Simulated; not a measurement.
# The false plateau in GW convergence: SiO2 (Quartz)

Aim: vary empty bands and screening cutoff apart and together in G0W0 on SiO2 (Quartz).

Method: G0W0 on PBE, plane waves, PAW; PAW set soft_1.

### Step 1. Set-up

Symmetry: P3_121, No. 152, trigonal system. Conventional cell: a = 4.916 Å, b = 4.916 Å, c = 5.409 Å, α = 90.00°, β = 90.00°, γ = 120.00°. Nearest to Si lie 4 O at 1.61 Å. Nearest to O lie 2 Si at 1.61 Å. Farther neighbours and most contacts between anions are not listed.

The cell and positions come from the Crystallography Open Database and are kept as given unless a step says otherwise.

### Step 2. 90 empty bands, screening to 50 eV

G0W0 replaces the xc potential by the self-energy, built once from these orbitals. Only a window of levels is corrected, while the sums run over the empty bands that the input names. This step takes PAW set soft_1 files.

The input, input.yaml:

```yaml
crystal:
  lattice:
    - [4.9158, 0.0, 0.0]
    - [-2.4579, 4.2572076799, 0.0]
    - [0.0, 0.0, 5.4091]
  atoms:
    - { symbol: Si, position: [0.5303, 0.0, 0.3333333333] }
    - { symbol: Si, position: [0.0, 0.5303, 0.6666666667] }
    - { symbol: Si, position: [0.4697, 0.4697, 0.0] }
    - { symbol: O, position: [0.1462, 0.4142, 0.881] }
    - { symbol: O, position: [0.5858, 0.732, 0.2143333333] }
    - { symbol: O, position: [0.268, 0.8538, 0.5476666667] }
    - { symbol: O, position: [0.4142, 0.1462, 0.119] }
    - { symbol: O, position: [0.732, 0.5858, 0.7856666667] }
    - { symbol: O, position: [0.8538, 0.268, 0.4523333333] }
kpoints:
  mp_grid: { grid: [6, 6, 2] }
hamiltonian:
  xc: pbe
  pseudopotentials: { kind: paw, paw: { folder: soft_1 } }
scf:
  occupations: { method: fixed }
gw:
  n_empty_bands: 90
  ecut_chi: 50
  qp_bands: [v3, c3]
  qp_kpoints: band_edges
  screening: { model: contour_deformation }
```

Run with:

```console
> dft run input.yaml --threads 4 --pin off --max-ram 138240MiB --backend cuda --events-out ev --progress --plain --runs-dir out --devices 1 --max-vram 26GiB
```

Numbers of over 12 decimals in the logs are rounded to 6 here.

Output:

```text
GPUs: using 1 of 1 available (devices: 1).
Engine: dft, x86_64-unknown-linux-gnu
Pseudopotentials: kind: paw
Pseudopotential: Si, paw, valence charge 4, recommended cutoff 420 eV (normal), soft_1/Si.paw
Pseudopotential: O, paw, valence charge 6, recommended cutoff 420 eV (normal), soft_1/O.paw
Functional definition: PBE
  parameter kappa = 0.804
  parameter beta = 0.066725
  exchange = pbe_x(kappa = kappa, mu = beta*pi^2/3)
  correlation = pbe_c(beta = beta)
device memory: the entry about to start is reckoned to put 2.3 GiB on a device that reports 62.0 GiB free (of which the cap on the GPU budget leaves the run 26.0 GiB)
GPU FFT provider: cuFFT
GPU libraries: cuBLAS 13.8.2, cuFFT 12.4.0, cuSOLVER 12.3.4
Crystal: 9 atoms, lattice volume = 113.199 Å³
Basis set: ecut = 420 eV, 2209 PW (Γ)
Bands: 33, of which v1, the nominal top of the filled ones, is band 24 counted from 1 (23 counted from 0)
Symmetry: 6 space group operations
Space group: P3121 (ITA 152), of the structure as read, at distance tolerance 4.8e-5 Å
k-points: 14 of 72 (time reversal used)
Non-local potential: Si, projectors of the file, l = 0: 2, l = 1: 2, l = 2: 1
Non-local potential: O, projectors of the file, l = 0: 2, l = 1: 2, l = 2: 1
PAW form: soft (Blöchl's): semilocal exchange-correlation on the pseudo side does not see the compensation charge
PAW one-centre angular grid: Si, 110 points (default); XC on 64 Gauss nodes
PAW one-centre angular grid: O, 110 points (default); XC on 64 Gauss nodes
Initial density: superposition of atomic densities (chi_scale 0.1, normalization cell, long waves kept (reshape's long-wave potential 0.01 eV rms))
Initial wavefunctions: pseudopotential atomic-orbital guess
GPU buffer pool allocated for 51840 grid points (all kernels)
GPU transforms: local potential and band sums: pruned to the plane-wave sphere, on 36×36×40
Functional: x = pbe(κ = 0.804, μ = 0.219515), c = pbe(β = 0.066725)
SCF iter   1: F=—  HF=-5327.310034 eV  |F-HF|=—  |Δ(HF+E_count)|=         —  Δρ=1.35e-1  dr2=1.84e1  ethr=3.10e-3  ⟨swp⟩=5.0  Hψ=1958  notcnv=0  defer=83
preconditioner: auto → Resta (q_TF=auto, 2.365 Å⁻¹)  ε∞=2.8  [insulator: Δε(μ)=7.406 eV  Ē_g=18.274 eV  n_scr=22 (ndim 8)  ℏωp=24.2 eV  f_vac=0.003  ε∞_Penn≈2.8]
SCF iter   2: F=—  HF=-5322.203973 eV  |F-HF|=—  |Δ(HF+E_count)|=    5.11e0  Δρ=4.39e-2  dr2=9.34e-1  ethr=3.10e-3  ⟨swp⟩=3.7  Hψ=1253  notcnv=0  defer=80
SCF iter   3: F=—  HF=-5322.139274 eV  |F-HF|=—  |Δ(HF+E_count)|=   6.47e-2  Δρ=2.18e-2  dr2=2.99e-1  ethr=1.95e-3  ⟨swp⟩=2.0  Hψ=456  notcnv=0  defer=93
SCF iter   4: F=—  HF=-5322.157019 eV  |F-HF|=—  |Δ(HF+E_count)|=   1.77e-2  Δρ=1.61e-3  dr2=2.25e-3  ethr=6.23e-4  ⟨swp⟩=3.0  Hψ=793  notcnv=0  defer=94
SCF iter   5: F=—  HF=-5322.161495 eV  |F-HF|=—  |Δ(HF+E_count)|=   4.48e-3  Δρ=3.23e-4  dr2=1.35e-4  ethr=4.70e-6  ⟨swp⟩=3.0  Hψ=749  notcnv=0  defer=96
SCF iter   6: F=—  HF=-5322.161647 eV  |F-HF|=—  |Δ(HF+E_count)|=   1.52e-4  Δρ=6.71e-5  dr2=7.10e-6  ethr=2.81e-7  ⟨swp⟩=2.0  Hψ=719  notcnv=0  defer=96
SCF iter   7: F=—  HF=-5322.161663 eV  |F-HF|=—  |Δ(HF+E_count)|=   1.59e-5  Δρ=1.18e-5  dr2=1.46e-7  ethr=1.48e-8  ⟨swp⟩=2.0  Hψ=820  notcnv=0  defer=93
SCF iter   8: F=-5322.161663 eV  HF=-5322.161663 eV  |F-HF|=9.37e-9  |Δ(HF+E_count)|=   4.56e-7  Δρ=2.27e-6  dr2=6.07e-9  ethr=2.08e-10  ⟨swp⟩=13.8  Hψ=2492  notcnv=0
SCF 1 converged in 8 iterations: F = -5322.161663 eV  dr2 = 6.07e-9
[...]
device memory: the entry about to start is reckoned to put 3.3 GiB on a device that reports 61.9 GiB free (of which the cap on the GPU budget leaves the run 26.0 GiB)
NSCF: frozen V_eff on 14 k-points
[...]
device memory: the entry about to start is reckoned to put 5.3 GiB on a device that reports 62.0 GiB free (of which the cap on the GPU budget leaves the run 26.0 GiB)
NSCF: frozen V_eff on 14 k-points
G₀W₀ screening: q 1/14
[... further progress lines ...]
SCF converged after 8 iterations
Free energy (F): -5322.161663 eV
Harris-Foulkes:  -5322.161663 eV  (|F-HF|=9.37e-9)
Internal energy: -5322.161663 eV  (E = F + TS)
E sigma→0 (E₀):  -5322.161663 eV
Fermi energy:    2.505985 eV
--- Per-component energies (eV) ---
  E_band       = -207.017289
  E_kinetic    = 1170.203674
  E_local      = -2937.722840  (includes V_loc(G=0)·N_el)
  E_nonlocal   = 381.345303
  E_hartree    = 1076.150027
  E_xc         = -604.017256
  E_vxc        = -698.164911  (∫ρ·V_xc dr)
  E_paw        = -2519.150676  (= ΣΔE_a)
  E_vpaw       = -274.983643  (= ΣTr[D̂ρ^β])
  E_aug_tail   = 0.005007  (compensation charges beyond the density's cutoff)
  E_ewald      = -1888.974903
  E_smearing   = -0.000000  (= −TS)
  E_closure    = 0.000000  (closes the sum)
  Σ components = -5322.161663   (vs F -5322.161663, Δ=0.00e0)
--- Band table (eV; the first three rows and the last of 14) ---
  k-point 0: bands = [... 20 lower, 1.5079, 1.8205, 2.1930, 2.1930, 8.5060, 11.8294, 11.8294, 12.2834, ... 5 higher]
  k-point 1: bands = [... 20 lower, 1.3086, 2.2919, 2.2919, 2.4149, 10.4573, 10.4573, 11.5754, 12.2593, ... 5 higher]
  k-point 2: bands = [... 20 lower, 1.5086, 1.7232, 2.2459, 2.2820, 8.9302, 11.8084, 11.8687, 12.3218, ... 5 higher]
  k-point 13: bands = [... 20 lower, 1.5706, 1.7439, 1.9218, 1.9218, 11.5329, 12.3161, 12.3161, 12.6111, ... 5 higher]
--- G₀W₀: contour deformation, 5 samples at zero and on the imaginary axis and 1 off it, 72 q-points, 90 empty bands' worth ---
  eigenvalues of the whole cell's RPA ε∞ on this k-mesh (on a slab, of 1 + 4πα/V) = 2.3563, 2.3563, 2.3887; static W/v taken at q = 0 is 0.418662
  gw.qp_kpoints: band_edges: 13 of 14 stored k-points solved, in 1 pass; an edge of the gap read off the rows below is read off those points alone
    valence top: of the k-points left out ik 13 came nearest to being solved in a further pass, in band 24 (counted from 1, as in the quasiparticle table): it holds the edge there only if its correction is more favourable than any solved in that band by at least 0.584 eV; those differ by 0.073 eV
    conduction bottom: of the k-points left out ik 13 came nearest to being solved in a further pass, in band 25 (counted from 1, as in the quasiparticle table): it holds the edge there only if its correction is more favourable than any solved in that band by at least 3.027 eV; those differ by 0.912 eV
    ik  band        ε_KS         Σx   Σc(E_QP)       V_xc       Z   E_QP_lin       E_QP  E_QP is
     0    22      1.8205   -26.3961     4.5264   -20.3098  0.8174     0.2399     0.2607  root
     0    23      2.1930   -26.2970     4.4659   -20.3260  0.8191     0.6690     0.6879  root
     0    24      2.1930   -26.2970     4.4659   -20.3260  0.8191     0.6690     0.6879  root
     0    25      8.5060    -7.8233    -3.3047   -12.4045  0.8732     9.7910     9.7826  root
     0    26     11.8294    -6.6235    -3.5494   -11.9548  0.8641    13.6310    13.6114  root
     0    27     11.8294    -6.6235    -3.5494   -11.9548  0.8641    13.6310    13.6114  root
     1    22      2.2919   -26.7791     4.5157   -20.7860  0.8189     0.7967     0.8146  root
     1    23      2.2919   -26.7791     4.5157   -20.7860  0.8189     0.7967     0.8146  root
     1    24      2.4149   -26.7585     4.5023   -20.7959  0.8192     0.9371     0.9546  root
     1    25     10.4573    -8.7034    -3.3138   -13.6348  0.8639    12.0903    12.0751  root
     1    26     10.4573    -8.7034    -3.3138   -13.6348  0.8639    12.0903    12.0751  root
     1    27     11.5754    -4.5713    -3.5341    -9.5563  0.8718    13.0386    13.0263  root
     2    22      1.7232   -26.2532     4.5277   -20.1507  0.8172     0.1270     0.1484  root
     2    23      2.2459   -26.5004     4.4935   -20.5167  0.8189     0.7373     0.7557  root
[...]
12    23      2.0708   -26.5966     4.5372   -20.5588  0.8178     0.5513     0.5703  root
    12    24      2.5060   -26.8465     4.4916   -20.9224  0.8199     1.0570     1.0735  root
    12    25     11.4447    -8.5240    -3.5073   -13.8449  0.8596    13.2792    13.2582  root
    12    26     11.4447    -8.5240    -3.5073   -13.8449  0.8596    13.2792    13.2582  root
    12    27     11.9297    -8.6359    -3.4356   -13.9239  0.8578    13.8046    13.7821  root
```

It took 7.8 s on 1 × NVIDIA H100 80GB HBM3 (shared by 3 runs) with 4 threads of AMD EPYC 7R13 (Zen 3), shared host; peak memory 1.1 GiB; 12 s of CPU time.

This step gave:

```
bands summed                                 : 114
RPA ε∞ on this mesh (eigenvalues)            : 2.356, 2.356, 2.389
plane waves in the screening matrix          : 85
q-points in the mesh                         : 72
G0W0 gap on the mesh                         : 8.709 eV
k of the valence top                         : 0.3333, 0.3333, 0
k of the conduction bottom                   : 0, 0, 0
starting gap on the mesh                     : 6.000 eV
Z at the valence top                         : 0.8199
Z at the conduction bottom                   : 0.8732
least direct G0W0 gap on the computed points : 9.095 eV
```

The gap on the mesh goes from 6.00 eV to 8.71 eV, a correction of +2.71 eV. Between the two edge states, bare exchange in place of the xc potential would open the gap by 10.51 eV, and correlation takes back 7.80 eV.

### Step 3. 472 empty bands, screening to 50 eV

Changes to input.yaml since step 2:

```diff
@@ -23,3 +23,3 @@
 gw:
-  n_empty_bands: 90
+  n_empty_bands: 472
   ecut_chi: 50
```

Output:

```text
GPUs: using 1 of 1 available (devices: 1).
[...]
GPU FFT provider: cuFFT
GPU libraries: cuBLAS 13.8.2, cuFFT 12.4.0, cuSOLVER 12.3.4
Crystal: 9 atoms, lattice volume = 113.199 Å³
Basis set: ecut = 420 eV, 2209 PW (Γ)
Bands: 33, of which v1, the nominal top of the filled ones, is band 24 counted from 1 (23 counted from 0)
Symmetry: 6 space group operations
[...]
k-points: 14 of 72 (time reversal used)
[...]
1    23      2.2919   -26.7791     4.3159   -20.7860  0.8184     0.5915     0.6148  root
[...]
12    24      2.5060   -26.8465     4.2873   -20.9224  0.8193     0.8475     0.8692  root
    12    25     11.4447    -8.5240    -3.8217   -13.8449  0.8584    12.9578    12.9438  root
    12    26     11.4447    -8.5240    -3.8217   -13.8449  0.8584    12.9578    12.9438  root
    12    27     11.9297    -8.6359    -3.7501   -13.9239  0.8565    13.4827    13.4676  root
[key lines of the parts left out:]
SCF converged after 8 iterations
Free energy (F): -5322.161663 eV
Fermi energy:    2.505985 eV
```

Run time: 20 s. Hardware: 1 × NVIDIA H100 80GB HBM3 (shared by 3 runs) with 4 threads; peak memory 1.5 GiB; 33 s of CPU time.

This step gave:

```yaml
bands_summed: 496
rpa_eps_infinity_on_this_mesh_eigenvalues: 2.361, 2.361, 2.394
plane_waves_in_the_screening_matrix: 85
g0w0_gap_on_the_mesh: 8.636 eV
k_of_the_valence_top: 0.3333, 0.3333, 0
k_of_the_conduction_bottom: 0, 0, 0
starting_gap_on_the_mesh: 6.000 eV
least_direct_g0w0_gap_on_the_computed_points: 9.015 eV
```

Against the run with 6×6×2 mesh, 90 empty bands, screening to 50 eV, PAW set soft_1 files, the gap moves by −0.07 eV.

### Step 4. 257 empty bands, screening to 100 eV

Bands and screening cutoff are moved together, since each hides the error of the other.

Changes to input.yaml since step 3:

```diff
@@ -23,4 +23,4 @@
 gw:
-  n_empty_bands: 472
-  ecut_chi: 50
+  n_empty_bands: 257
+  ecut_chi: 100
   qp_bands: [v3, c3]
```

Output:

```text
GPUs: using 1 of 1 available (devices: 1).
[...]
GPU FFT provider: cuFFT
GPU libraries: cuBLAS 13.8.2, cuFFT 12.4.0, cuSOLVER 12.3.4
Crystal: 9 atoms, lattice volume = 113.199 Å³
Basis set: ecut = 420 eV, 2209 PW (Γ)
Bands: 33, of which v1, the nominal top of the filled ones, is band 24 counted from 1 (23 counted from 0)
Symmetry: 6 space group operations
[...]
k-points: 14 of 72 (time reversal used)
[...]
1    23      2.2919   -26.7791     4.3564   -20.7860  0.8094     0.6337     0.6553  root
[...]
12    24      2.5060   -26.8465     4.3230   -20.9224  0.8102     0.8847     0.9049  root
    12    25     11.4447    -8.5240    -3.7205   -13.8449  0.8538    13.0608    13.0450  root
    12    26     11.4447    -8.5240    -3.7205   -13.8449  0.8538    13.0608    13.0450  root
    12    27     11.9297    -8.6359    -3.6576   -13.9239  0.8515    13.5769    13.5601  root
[key lines of the parts left out:]
SCF converged after 8 iterations
Free energy (F): -5322.161663 eV
Fermi energy:    2.505985 eV
```

Wall time 14 s (1 × NVIDIA H100 80GB HBM3 (shared by 3 runs) with 4 threads); peak memory 1.3 GiB; 20 s of CPU time.

The G0W0 gap on the mesh is 8.780 eV.

### Step 5. 1335 empty bands, screening to 100 eV

Changes to input.yaml since step 4:

```diff
@@ -23,3 +23,3 @@
 gw:
-  n_empty_bands: 257
+  n_empty_bands: 1335
   ecut_chi: 100
```

Output:

```text
GPUs: using 1 of 1 available (devices: 1).
[...]
GPU FFT provider: cuFFT
GPU libraries: cuBLAS 13.8.2, cuFFT 12.4.0, cuSOLVER 12.3.4
Crystal: 9 atoms, lattice volume = 113.199 Å³
Basis set: ecut = 420 eV, 2209 PW (Γ)
Bands: 33, of which v1, the nominal top of the filled ones, is band 24 counted from 1 (23 counted from 0)
Symmetry: 6 space group operations
[...]
k-points: 14 of 72 (time reversal used)
[...]
1    23      2.2919   -26.7791     4.2058   -20.7860  0.8090     0.4786     0.5047  root
[...]
12    24      2.5060   -26.8465     4.1694   -20.9224  0.8098     0.7267     0.7513  root
    12    25     11.4447    -8.5240    -3.8707   -13.8449  0.8533    12.9076    12.8948  root
    12    26     11.4447    -8.5240    -3.8707   -13.8449  0.8533    12.9076    12.8948  root
    12    27     11.9297    -8.6359    -3.8074   -13.9239  0.8511    13.4240    13.4103  root
[key lines of the parts left out:]
SCF converged after 8 iterations
Free energy (F): -5322.161663 eV
Fermi energy:    2.505985 eV
```

Wall time 1.7 min (1 × NVIDIA H100 80GB HBM3 (shared by 3 runs) with 4 threads); peak memory 3.1 GiB.

The G0W0 gap on the mesh is 8.806 eV.

### Step 6. 90 empty bands, screening to 150 eV

Changes to input.yaml since step 5:

```diff
@@ -23,4 +23,4 @@
 gw:
-  n_empty_bands: 1335
-  ecut_chi: 100
+  n_empty_bands: 90
+  ecut_chi: 150
   qp_bands: [v3, c3]
```

Output:

```text
GPUs: using 1 of 1 available (devices: 1).
[...]
GPU FFT provider: cuFFT
GPU libraries: cuBLAS 13.8.2, cuFFT 12.4.0, cuSOLVER 12.3.4
Crystal: 9 atoms, lattice volume = 113.199 Å³
Basis set: ecut = 420 eV, 2209 PW (Γ)
Bands: 33, of which v1, the nominal top of the filled ones, is band 24 counted from 1 (23 counted from 0)
Symmetry: 6 space group operations
[...]
k-points: 14 of 72 (time reversal used)
[...]
1    23      2.2919   -26.7791     4.6901   -20.7860  0.8084     0.9755     0.9890  root
[...]
12    24      2.5060   -26.8465     4.6624   -20.9224  0.8092     1.2319     1.2443  root
    12    25     11.4447    -8.5240    -3.3848   -13.8449  0.8539    13.4041    13.3807  root
    12    26     11.4447    -8.5240    -3.3848   -13.8449  0.8539    13.4041    13.3807  root
    12    27     11.9297    -8.6359    -3.3183   -13.9239  0.8519    13.9242    13.8994  root
[key lines of the parts left out:]
SCF converged after 8 iterations
Free energy (F): -5322.161663 eV
Fermi energy:    2.505985 eV
```

The job ended after 15 s (1 × NVIDIA H100 80GB HBM3 (shared by 3 runs) with 4 threads; peak memory 1.4 GiB).

The G0W0 gap on the mesh is 8.740 eV.

(Continued in part 2 of 2.)

[Paths, hosts, dates, memory and timing lines, banners, echoed tables and standing remarks are left out of the program output.]

[Logs are printed without paths, hosts, clocks, repeated set-up lines and the standing remarks that a program may print on its own settings, such as how far it seeks lower states.]

[Runs of the session that timed out or met a known fault of the program may be left out.]

[Cells called generated may have been cut or substituted from an entry of the Crystallography Open Database or the Materials Project.]

[Hosts, paths, dates, database ids (printed as entryN), source tags and the programs' standing remarks are cut or masked in the printed files.]
